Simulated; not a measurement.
**Magnetic state of free-standing triangular Cr monolayer from several starts**

Aim: find out whether free-standing triangular Cr monolayer carries moments, and which collinear order costs least.

Main program and level: unnamed code; LDA; plane-wave spin-polarised DFT, collinear, PAW, relaxation of atoms; PAW set soft_1.

## (1) Starting point

The cell holds 1 atom: 1 Cr. Cell: a = 2.560 Å, b = 2.560 Å, c = 14.000 Å, α = 90.0°, β = 90.0°, γ = 120.0°. model lattice. Vacuum lies along c.

Coordinates:

```cif
data_structure
_symmetry_space_group_name_H-M 'P 1'
_symmetry_Int_Tables_number 1
_cell_length_a 2.5600
_cell_length_b 2.5600
_cell_length_c 14.0000
_cell_angle_alpha 90.000
_cell_angle_beta 90.000
_cell_angle_gamma 120.000
_cell_volume 79.46
loop_
_atom_site_label
_atom_site_type_symbol
_atom_site_fract_x
_atom_site_fract_y
_atom_site_fract_z
_atom_site_occupancy
Cr1 Cr 0.00000 0.00000 0.50000 1
```

## (2) A first, coarse relaxation

input.yaml

```yaml
crystal:
  lattice:
    - [2.56, 0.0, 0.0]
    - [-1.28, 2.217025, 0.0]
    - [0.0, 0.0, 14.0]
  atoms:
    - { symbol: Cr, position: [0.0, 0.0, 0.5], spin: 2.5 }
magnetization:
  spin_polarized: true
kpoints:
  mp_grid: { grid: [10, 10, 1] }
hamiltonian:
  xc: lda
  pseudopotentials: { kind: paw, paw: { folder: soft_1 }, xc_functional: pbe }
scf:
  occupations: { method: fermi_dirac, width: 0.15 }
  lower_state_search: "off"
relax:
  adjacent_minimum: "off"
  f_tol: 0.05
  max_steps: 40
```

The run is started by

```console
$ dft run input.yaml --threads 4 --pin off --max-ram 8192MiB --backend cpu --events-out ev --progress --plain --runs-dir out
```

Numbers of over 12 decimals in the logs are rounded to 6 here.

Log:

```text
Engine: dft, aarch64-unknown-linux-gnu
Pseudopotentials: kind: paw
Pseudopotential: Cr, paw, valence charge 14, recommended cutoff 420 eV (normal), soft_1/Cr.paw
Functional definition: SPW92
  exchange = slater_x
  correlation = pw_c
Crystal: 1 atoms, lattice volume = 79.458 Å³
Basis set: ecut = 420 eV, 1589 PW (Γ)
Bands: 13, of which v1, the nominal top of the filled ones, is band 7 counted from 1 (6 counted from 0)
Symmetry: 24 space group operations
Space group: P6/mmm (ITA 191), of the structure as read, at distance tolerance 4.3e-5 Å
Magnetic group: BNS 191.233 (UNI 1463), of the structure as read, at distance tolerance 4.3e-5 Å
k-points: 14 of 100
Non-local potential: Cr, projectors of the file, l = 0: 3, l = 1: 2, l = 2: 3, l = 3: 1
PAW form: soft (Blöchl's): semilocal exchange-correlation on the pseudo side does not see the compensation charge
PAW frozen core: Cr, regenerated for the run's functional, and the local potential with it (the file was generated under x = pbe(κ = 0.804, μ = 0.219515), c = pbe(β = 0.066725))
PAW one-centre angular grid: Cr, 590 points (default); XC on 64 Gauss nodes
Initial density: superposition of atomic densities (neutral atoms: chi_scale 0, normalization atom)
Starting moments: Σ|m| = 2.5 μB on 1 of 1 site
Initial wavefunctions: pseudopotential atomic-orbital guess
Functional: x = slater, c = lda
SCF iter   1: F=—  HF=-3320.884711 eV  |F-HF|=—  |Δ(HF+E_count)|=         —  Δρ=9.32e-2 (↑9.32e-2 ↓2.58e-2)  dr2=5.05e0  dr2_m=2.08e0  M=1.399 μB ∫|m|=1.400 μB  β_m=0.30  ethr=3.10e-3  ⟨swp⟩=5.7  Hψ=2007  notcnv=0
preconditioner: auto → LDOS  [metal: Δε(μ)=0.009 eV  Ē_g=6.354 eV  σ=0.150 eV  W_gap=0.01  n_scr=8 (ndim 8)  ℏωp=10.2 eV  f_vac=0.657  D(μ)=3.00/eV (n_scr^D=10)]
spin=Collinear: LDOS preconditioning applied to the charge; magnetization (m = ρ↑ − ρ↓) channel mixes plain (no charge-response kernel on spin).
SCF iter   2: F=—  HF=-3320.146078 eV  |F-HF|=—  |Δ(HF+E_count)|=   7.39e-1  Δρ=4.64e-2 (↑4.64e-2 ↓2.05e-2)  dr2=1.01e0  dr2_m=6.90e-1  M=1.599 μB ∫|m|=1.600 μB  β_m=0.30  ethr=3.10e-3  ⟨swp⟩=3.1  Hψ=1001  notcnv=0
SCF iter   3: F=—  HF=-3319.985171 eV  |F-HF|=—  |Δ(HF+E_count)|=   1.61e-1  Δρ=1.79e-2 (↑1.79e-2 ↓1.69e-2)  dr2=8.37e-2  dr2_m=1.82e-1  M=1.798 μB ∫|m|=1.799 μB  β_m=0.30  ethr=3.10e-3  ⟨swp⟩=2.1  Hψ=626  notcnv=0
SCF iter   4: F=—  HF=-3320.034129 eV  |F-HF|=—  |Δ(HF+E_count)|=   4.90e-2  Δρ=1.32e-2 (↑1.32e-2 ↓1.20e-2)  dr2=3.26e-3  dr2_m=1.13e-1  M=1.771 μB ∫|m|=1.772 μB  β_m=0.30  ethr=5.98e-4  ⟨swp⟩=2.8  Hψ=772  notcnv=0
SCF iter   5: F=—  HF=-3320.053040 eV  |F-HF|=—  |Δ(HF+E_count)|=   1.89e-2  Δρ=1.05e-2 (↑1.05e-2 ↓1.01e-2)  dr2=1.07e-3  dr2_m=7.57e-2  M=1.739 μB ∫|m|=1.740 μB  β_m=0.30  ethr=2.33e-5  ⟨swp⟩=2.0  Hψ=503  notcnv=0
SCF iter   6: F=—  HF=-3320.065827 eV  |F-HF|=—  |Δ(HF+E_count)|=   1.28e-2  Δρ=8.57e-3 (↑8.28e-3 ↓8.57e-3)  dr2=2.54e-4  dr2_m=5.16e-2  M=1.708 μB ∫|m|=1.709 μB  β_m=0.30  ethr=7.63e-6  ⟨swp⟩=2.3  Hψ=644  notcnv=0
SCF iter   7: F=—  HF=-3320.072887 eV  |F-HF|=—  |Δ(HF+E_count)|=   7.06e-3  Δρ=7.54e-3 (↑7.54e-3 ↓7.05e-3)  dr2=1.93e-4  dr2_m=3.88e-2  M=1.674 μB ∫|m|=1.675 μB  β_m=0.30  ethr=1.81e-6  ⟨swp⟩=2.4  Hψ=676  notcnv=0
SCF iter   8: F=—  HF=-3320.077687 eV  |F-HF|=—  |Δ(HF+E_count)|=   4.80e-3  Δρ=6.24e-3 (↑6.24e-3 ↓6.06e-3)  dr2=3.58e-5  dr2_m=2.76e-2  M=1.647 μB ∫|m|=1.648 μB  β_m=0.30  ethr=1.38e-6  ⟨swp⟩=2.0  Hψ=552  notcnv=0
SCF iter   9: F=—  HF=-3320.081073 eV  |F-HF|=—  |Δ(HF+E_count)|=   3.39e-3  Δρ=5.45e-3 (↑5.45e-3 ↓5.23e-3)  dr2=5.37e-5  dr2_m=2.08e-2  M=1.620 μB ∫|m|=1.621 μB  β_m=0.30  ethr=2.56e-7  ⟨swp⟩=2.7  Hψ=656  notcnv=0
SCF iter  10: F=—  HF=-3320.083542 eV  |F-HF|=—  |Δ(HF+E_count)|=   2.47e-3  Δρ=4.91e-3 (↑4.91e-3 ↓4.56e-3)  dr2=1.29e-4  dr2_m=1.63e-2  M=1.593 μB ∫|m|=1.594 μB  β_m=0.30  ethr=2.56e-7  ⟨swp⟩=2.2  Hψ=610  notcnv=0
[...]
spin-set hold released at iteration 10 (site moments contracting): the magnetisation degrees of freedom join the quasi-Newton model from the next iteration; the mixer history was flushed
[...]
SCF iter  42: F=—  HF=-3320.101431 eV  |F-HF|=—  |Δ(HF+E_count)|=   1.03e-4  Δρ=1.59e-4 (↑1.59e-4 ↓1.52e-4)  dr2=5.00e-5  dr2_m=1.77e-7  M=0.030 μB ∫|m|=0.030 μB  β_m=0.47  ethr=5.23e-9  ⟨swp⟩=4.3  Hψ=988  notcnv=0  recentre
SCF iter  43: F=—  HF=-3320.101656 eV  |F-HF|=—  |Δ(HF+E_count)|=   2.25e-4  Δρ=6.82e-4 (↑6.82e-4 ↓6.80e-4)  dr2=9.67e-4  dr2_m=3.74e-6  M=0.034 μB ∫|m|=0.034 μB  β_m=0.40  ethr=5.23e-9  ⟨swp⟩=4.5  Hψ=931  notcnv=0
SCF iter  44: F=—  HF=-3320.101423 eV  |F-HF|=—  |Δ(HF+E_count)|=   2.33e-4  Δρ=7.17e-5 (↑7.17e-5 ↓6.53e-5)  dr2=9.66e-6  dr2_m=4.47e-8  M=0.015 μB ∫|m|=0.015 μB  β_m=0.70  ethr=5.23e-9  ⟨swp⟩=4.1  Hψ=906  notcnv=0
iter 45 did not close the SCF: its close was put off for a magnetic moment that had not settled (scf_convergence_deferred on its scf_iter line)
SCF iter  45: F=-3320.101422 eV  HF=-3320.101422 eV  |F-HF|=4.08e-8  |Δ(HF+E_count)|=   1.36e-6  Δρ=5.80e-6 (↑5.80e-6 ↓4.03e-6)  dr2=3.33e-8  dr2_m=7.27e-9  M=0.005 μB ∫|m|=0.005 μB  β_m=0.85  ethr=7.14e-10  ⟨swp⟩=3.4  Hψ=1425  notcnv=0
iter 46 did not close the SCF: its close was put off for a magnetic moment that had not settled (scf_convergence_deferred on its scf_iter line)
SCF iter  46: F=-3320.101422 eV  HF=-3320.101422 eV  |F-HF|=1.56e-8  |Δ(HF+E_count)|=   1.24e-7  Δρ=3.71e-6 (↑2.97e-6 ↓3.71e-6)  dr2=2.05e-8  dr2_m=1.00e-9  M=0.003 μB ∫|m|=0.003 μB  β_m=0.82  ethr=2.38e-10  ⟨swp⟩=2.4  Hψ=1250  notcnv=0
iter 47 did not close the SCF: its close was put off for an unfilled level that stood over its bar (scf_convergence_deferred on its scf_iter line)
SCF iter  47: F=-3320.101422 eV  HF=-3320.101422 eV  |F-HF|=9.09e-9  |Δ(HF+E_count)|=   2.29e-8  Δρ=2.35e-6 (↑2.35e-6 ↓2.19e-6)  dr2=1.11e-8  dr2_m=1.17e-11  M=0.000 μB ∫|m|=0.000 μB  β_m=0.91  ethr=1.46e-10  ⟨swp⟩=2.5  Hψ=1198  notcnv=0
SCF iter  48: F=-3320.101422 eV  HF=-3320.101422 eV  |F-HF|=1.11e-10  |Δ(HF+E_count)|=   2.54e-9  Δρ=2.99e-7 (↑2.99e-7 ↓2.80e-7)  dr2=1.59e-10  dr2_m=1.72e-12  M=0.000 μB ∫|m|=0.000 μB  ethr=7.96e-11  ⟨swp⟩=1.7  Hψ=924  notcnv=0
WARN: the starting moments were not kept: the SCF closed with an absolute magnetisation of 7.5e-5 μB, where they sum to 2.5 μB in size (1 site). That is at most 0.1 of that sum. Measured as dr2_m measures the in/out step, that magnetisation stands 3.9e-9 eV from none, at or under the dr2_threshold of 1.0e-7 eV: it is no larger than a step whose dr2_m would equal this threshold. The system may hold no moment; this SCF [...]
SCF 1 converged in 48 iterations: F = -3320.101422 eV  dr2 = 1.59e-10
[...]
relax step   1: F+E_penalty+E_count = -3320.10142175 eV  Δ(F+E_penalty+E_count) = +0.000e0 eV  max|allowed force component| = 0.000e0 eV/Å  Δτ_max = 0.0000 Å  (48 SCF iters, accepted)
SCF converged after 48 iterations
Magnetization: 0.0001 μB (7.0000 up, 7.0000 down)
Absolute magnetization: 0.0001 μB (∫|ρ↑−ρ↓|, with the PAW one-centre terms)
Spin contamination: 0.0000 ħ² per cell (⟨S²⟩ above its minimum at these occupations)
Per-site moments (μB) at R_I (Å): [(6.088147595143959e-5, 1.056000)]
Free energy (F): -3320.101422 eV
Harris-Foulkes:  -3320.101422 eV  (|F-HF|=1.11e-10)
Internal energy: -3319.890327 eV  (E = F + TS)
E sigma→0 (E₀):  -3319.995874 eV
Entropy (-TS):   -0.211095 eV (-211.095 meV/atom)
Fermi energy:    -1.626132 eV
--- Per-component energies (eV) ---
  E_band       = -426.974517
  E_kinetic    = 298.496339
  E_local      = -7067.876082  (includes V_loc(G=0)·N_el)
  E_nonlocal   = 49.376004
  E_hartree    = 3354.157972
  E_xc         = -111.377660
  E_vxc        = -142.322316  (∫ρ·V_xc dr)
  E_paw        = -1165.662663  (= ΣΔE_a)
  E_vpaw       = -272.964760  (= ΣTr[D̂ρ^β])
  E_aug_tail   = 0.000778  (compensation charges beyond the density's cutoff)
  E_ewald      = 1322.629859
  E_core_change = 0.365125  (= ΣΔE_core)
  E_smearing   = -0.211095  (= −TS)
  E_closure    = 0.000000  (closes the sum)
  Σ components = -3320.101422   (vs F -3320.101422, Δ=0.00e0)
--- Forces (eV/Å), atoms counted from 1 ---
  atom   1  Cr     0.00000000    -0.00000000     0.00000000
  max |Σ_I F_I| component: 3.28e-28 eV/Å
--- Relaxed structure (1 steps of the walk, 1 accepted, 0 SCFs on fresh bases) ---
  F+E_penalty+E_count = -3320.10142175 eV   max|allowed force component| = 0.000e0 eV/Å
  atoms:
    - { symbol: Cr, position: [0.0, 0.0, 0.5] }
```

It took 2 s on 4 threads of Arm Neoverse V2, shared host; peak memory 0.29 GiB; 6.6 s of CPU time.

The forces vanish from the start, and no atom moves.

## (3) Relaxing the structure

input.yaml, the sections that differ from step 2:

```yaml
crystal:
  lattice:
    - [2.55999998, 0.0, 0.0]
    - [-1.27999999, 2.21702502, 0.0]
    - [0.0, 0.0, 14.0]
  atoms:
    - { symbol: Cr, position: [0.0, 0.0, 0.5], spin: 2.5 }
kpoints:
  mp_grid: { grid: [16, 16, 1] }
relax:
  adjacent_minimum: "off"
  f_tol: 0.01
  max_steps: 60
# magnetization, hamiltonian, scf: as in step 2
```

Log:

```text
[...]
Crystal: 1 atoms, lattice volume = 79.458 Å³
Basis set: ecut = 420 eV, 1589 PW (Γ)
Bands: 13, of which v1, the nominal top of the filled ones, is band 7 counted from 1 (6 counted from 0)
[... 1 set-up line left out ...]
[...]
k-points: 30 of 256
[...]
Starting moments: Σ|m| = 2.5 μB on 1 of 1 site
[...]
SCF iter   1: F=—  HF=-3320.895232 eV  |F-HF|=—  |Δ(HF+E_count)|=         —  Δρ=9.30e-2 (↑9.30e-2 ↓2.54e-2)  dr2=5.04e0  dr2_m=2.07e0  M=1.417 μB ∫|m|=1.418 μB  β_m=0.30  ethr=3.10e-3  ⟨swp⟩=5.8  Hψ=4384  notcnv=0
[...]
SCF iter  35: F=-3320.112949 eV  HF=-3320.112949 eV  |F-HF|=1.41e-11  |Δ(HF+E_count)|=  2.22e-10  Δρ=9.62e-8 (↑9.62e-8 ↓8.15e-8)  dr2=1.12e-11  dr2_m=1.13e-12  M=0.000 μB ∫|m|=0.000 μB  ethr=1.00e-12  ⟨swp⟩=1.0  Hψ=2459  notcnv=0
[...]
SCF 1 converged in 35 iterations: F = -3320.112949 eV  dr2 = 1.12e-11
[...]
relax step   1: F+E_penalty+E_count = -3320.11294905 eV  Δ(F+E_penalty+E_count) = +0.000e0 eV  max|allowed force component| = 0.000e0 eV/Å  Δτ_max = 0.0000 Å  (35 SCF iters, accepted)
SCF converged after 35 iterations
Magnetization: 0.0000 μB (7.0000 up, 7.0000 down)
Absolute magnetization: 0.0000 μB (∫|ρ↑−ρ↓|)
[...]
Per-site moments (μB) at R_I (Å): [(3.890589294011364e-5, 1.056000)]
Free energy (F): -3320.112949 eV
[...]
Internal energy: -3319.912406 eV  (E = F + TS)
E sigma→0 (E₀):  -3320.012678 eV
Entropy (-TS):   -0.200543 eV (-200.543 meV/atom)
Fermi energy:    -1.619624 eV
[...]
--- Relaxed structure (1 steps of the walk, 1 accepted, 0 SCFs on fresh bases) ---
  F+E_penalty+E_count = -3320.11294905 eV   max|allowed force component| = 0.000e0 eV/Å
  atoms:
    - { symbol: Cr, position: [0.0, 0.0, 0.5] }
```

It took 2.9 s on 4 threads; peak memory 0.32 GiB; 10 s of CPU time.

The forces vanish from the start, and no atom moves.

## (4) Run 1 (ferro +)

The first start has every moment pointing the same way.

input.yaml, the sections that differ from step 3:

```yaml
scf:
  occupations: { method: fermi_dirac, width: 0.15 }
checkpoint:
  write: ground.run
  compress: false
  write_wavefunctions: false
  write_every: 100000
# crystal, magnetization, kpoints, hamiltonian: as in step 3
# relax: removed
```

Log:

```text
[...]
Crystal: 1 atoms, lattice volume = 79.458 Å³
Basis set: ecut = 420 eV, 1589 PW (Γ)
Bands: 13, of which v1, the nominal top of the filled ones, is band 7 counted from 1 (6 counted from 0)
[... 1 set-up line left out ...]
[...]
k-points: 30 of 256
[...]
Starting moments: Σ|m| = 2.5 μB on 1 of 1 site
[...]
SCF iter   1: F=—  HF=-3321.602425 eV  |F-HF|=—  |Δ(HF+E_count)|=         —  Δρ=9.21e-2 (↑9.21e-2 ↓3.62e-2)  dr2=3.74e0  dr2_m=2.57e0  M=0.673 μB ∫|m|=0.674 μB  β_m=0.30  ethr=3.10e-3  ⟨swp⟩=5.7  Hψ=4346  notcnv=0
[...]
SCF iter  15: F=-3320.112949 eV  HF=-3320.112949 eV  |F-HF|=1.27e-11  |Δ(HF+E_count)|=  1.99e-10  Δρ=1.32e-7 (↑8.40e-8 ↓1.32e-7)  dr2=2.04e-12  dr2_m=8.14e-12  M=-0.000 μB ∫|m|=0.000 μB  ethr=1.00e-12  ⟨swp⟩=1.0  Hψ=2282  notcnv=0
SCF 1 converged in 15 iterations: F = -3320.112949 eV  dr2 = 2.04e-12
[...]
Starting moments: Σ|m| = 2.5 μB on 1 of 1 site; this step starts from the density that it was given
[...]
iter 1 solved again at ethr=1.00e-12 eV; its pass at ethr=7.14e-6 eV (dr2=2.02e-12 eV) is discarded
[...]
SCF iter   5: F=—  HF=-3320.112936 eV  |F-HF|=—  |Δ(HF+E_count)|=   2.50e-3  Δρ=5.26e-5 (↑4.77e-5 ↓5.26e-5)  dr2=1.41e-6  dr2_m=1.48e-6  M=0.038 μB ∫|m|=0.038 μB  ethr=7.14e-6  ⟨swp⟩=1.0  Hψ=2312  notcnv=0
an SCF towards Hund's moment on open shells that bore less, with the run's symmetry operations kept, reached no lower state that the run goes on to. This is no proof of a minimum
[...]
SCF converged after 15 iterations
Magnetization: -0.0001 μB (6.9999 up, 7.0001 down)
Absolute magnetization: 0.0001 μB (∫|ρ↑−ρ↓|, with the PAW one-centre terms)
[...]
Per-site moments (μB) at R_I (Å): [(-8.675717408259993e-5, 1.056000)]
Free energy (F): -3320.112949 eV
[...]
Internal energy: -3319.912406 eV  (E = F + TS)
E sigma→0 (E₀):  -3320.012678 eV
Entropy (-TS):   -0.200543 eV (-200.543 meV/atom)
Fermi energy:    -1.619621 eV
[...]
```

Wall time 4.4 s (4 threads); peak memory 0.38 GiB.

Site moment by atom:

```csv
atom,site moment (μB)
Cr1,-0.0001
```

The run ends non-magnetic by the rule used here (no moment over 0.15 μB; the largest is 0.000).

## (5) Run 2 (antiferro q=(0,1/2,0) +−)

Wavevectors q are in fractions of the reciprocal vectors of the first cell as typed.

Now an order with opposed moments, at the same cutoff and smearing.

This order needs a doubled cell of 2 atoms.

input.yaml, the sections that differ from step 4:

```yaml
crystal:
  lattice:
    - [2.55999998, 0.0, 0.0]
    - [-2.55999998, 4.43405004, 0.0]
    - [0.0, 0.0, 14.0]
  atoms:
    - { symbol: Cr, position: [0.0, 0.0, 0.5], spin: 2.5 }
    - { symbol: Cr, position: [0.0, 0.5, 0.5], spin: -2.5 }
kpoints:
  mp_grid: { grid: [16, 8, 1] }
# magnetization, hamiltonian, scf, checkpoint: as in step 4
```

Log:

```text
band count auto-derived: 22 (N_el = 28.0; filled up to band 14; 21 by the electrons, moments and atoms)
[...]
Crystal: 2 atoms, lattice volume = 158.916 Å³
Basis set: ecut = 420 eV, 3133 PW (Γ)
Bands: 22, of which v1, the nominal top of the filled ones, is band 14 counted from 1 (13 counted from 0)
Symmetry: 8 space group operations
[...]
k-points: 41 of 128
[...]
Starting moments: Σ|m| = 5 μB on 2 of 2 sites
Starting magnetic order: antiferromagnet; a translation exchanges its spin sublattices: spin-degenerate at every k-point
[...]
SCF iter   1: F=—  HF=-6642.776624 eV  |F-HF|=—  |Δ(HF+E_count)|=         —  Δρ=5.10e-2 (↑5.10e-2 ↓5.10e-2)  dr2=7.10e0  dr2_m=1.91e0  M=0.000 μB ∫|m|=2.572 μB  β_m=0.30  ethr=3.10e-3  ⟨swp⟩=7.0  Hψ=4450  notcnv=0
[...]
SCF iter  12: F=-6640.800369 eV  HF=-6640.800369 eV  |F-HF|=3.91e-11  |Δ(HF+E_count)|=   7.47e-6  Δρ=1.23e-7 (↑1.19e-7 ↓1.23e-7)  dr2=5.96e-11  dr2_m=3.21e-12  M=0.000 μB ∫|m|=6.356 μB  ethr=1.76e-12  ⟨swp⟩=1.0  Hψ=2700  notcnv=0
SCF 1 converged in 12 iterations: F = -6640.800369 eV  dr2 = 5.96e-11
[...]
SCF converged after 12 iterations
Magnetization: 0.0000 μB (14.0000 up, 14.0000 down)
Absolute magnetization: 6.3562 μB (∫|ρ↑−ρ↓|, with the PAW one-centre terms)
[...]
Per-site moments (μB) at R_I (Å): [(2.758804, 1.056000), (-2.758804, 1.056000)]
Free energy (F): -6640.800369 eV
[...]
Internal energy: -6640.567116 eV  (E = F + TS)
E sigma→0 (E₀):  -6640.683743 eV
Entropy (-TS):   -0.233253 eV (-116.626 meV/atom)
Fermi energy:    -1.314998 eV
[...]
```

It took 4.9 s on 4 threads; peak memory 0.53 GiB.

Site moment by atom:

| atom | site moment (μB) |
| --- | --- |
| Cr1 | 2.76 |
| Cr2 | -2.76 |

The run ends antiferromagnetic, with moments up to 2.76 μB, 287 meV an atom below the first run in free energy.

## (6) Ranking

Lowest of the starts tried; no proof of the ground state; «order kept» is no where a typed moment turned over or fell under 0.15 μB. Ranking, by row:

| typed order | final state | order kept | energy over the lowest (meV an atom) | energy (meV a magnetic atom) | largest moment (μB) | net moment (μB a cell) | atoms |
| --- | --- | --- | --- | --- | --- | --- | --- |
| antiferro q=(0,1/2,0) +- | antiferromagnetic | yes | 0 | 0 | 2.759 | 0 | 2 |
| ferro + | non-magnetic | no | 287.2 | 287.2 | 0 | 0 | 1 |

## (7) What came out

```json
{
  "lowest state found": "antiferromagnetic (typed antiferro q=(0,1/2,0) +−)",
  "largest site moment in that state": "2.76 μB",
  "net moment a cell in that state": "0 μB",
  "next state": "non-magnetic, 287 meV a magnetic atom higher"
}
```

Of the runs that finished, the antiferromagnetic state from the start «antiferro q=(0,1/2,0) +−» lies lowest, with moments up to 2.76 μB, 287 meV a magnetic atom below the next, a non-magnetic state. That difference is the free energy gained by forming the moments at this smearing; at zero width it is larger. 1 of 2 starts lost or turned typed moments, so their energies belong to the state reached, not the one typed. A coupling run on the lowest state with moments reads a negative rotation (-180 meV a cell at q = (0.36, -0.36, 0.00) of its cell, a point of a coarse mesh), so another order, collinear or not, may lie lower; for orders in the ranking the self-consistent energies outweigh this reading.

Caveats: Only free energies at a smearing of 0.15 eV are compared; with states at the Fermi level the differences shift at zero width. Only the starts of this study were tried; further patterns, canted and longer-period orders are not in the ranking.

[Logs and program files are shortened in this print: banners, set-up blocks, solver, clock and traceback lines can be left out without a mark of their own.]

[Logs are printed without paths, hosts, clocks, repeated set-up lines and the standing remarks that a program may print on its own settings, such as how far it seeks lower states.]

[Hosts, paths, dates, database ids (printed as entryN), source tags and the programs' standing remarks are cut or masked in the printed files.]

[Where a cell is said to come from a database of computed structures, the database is the Materials Project.]
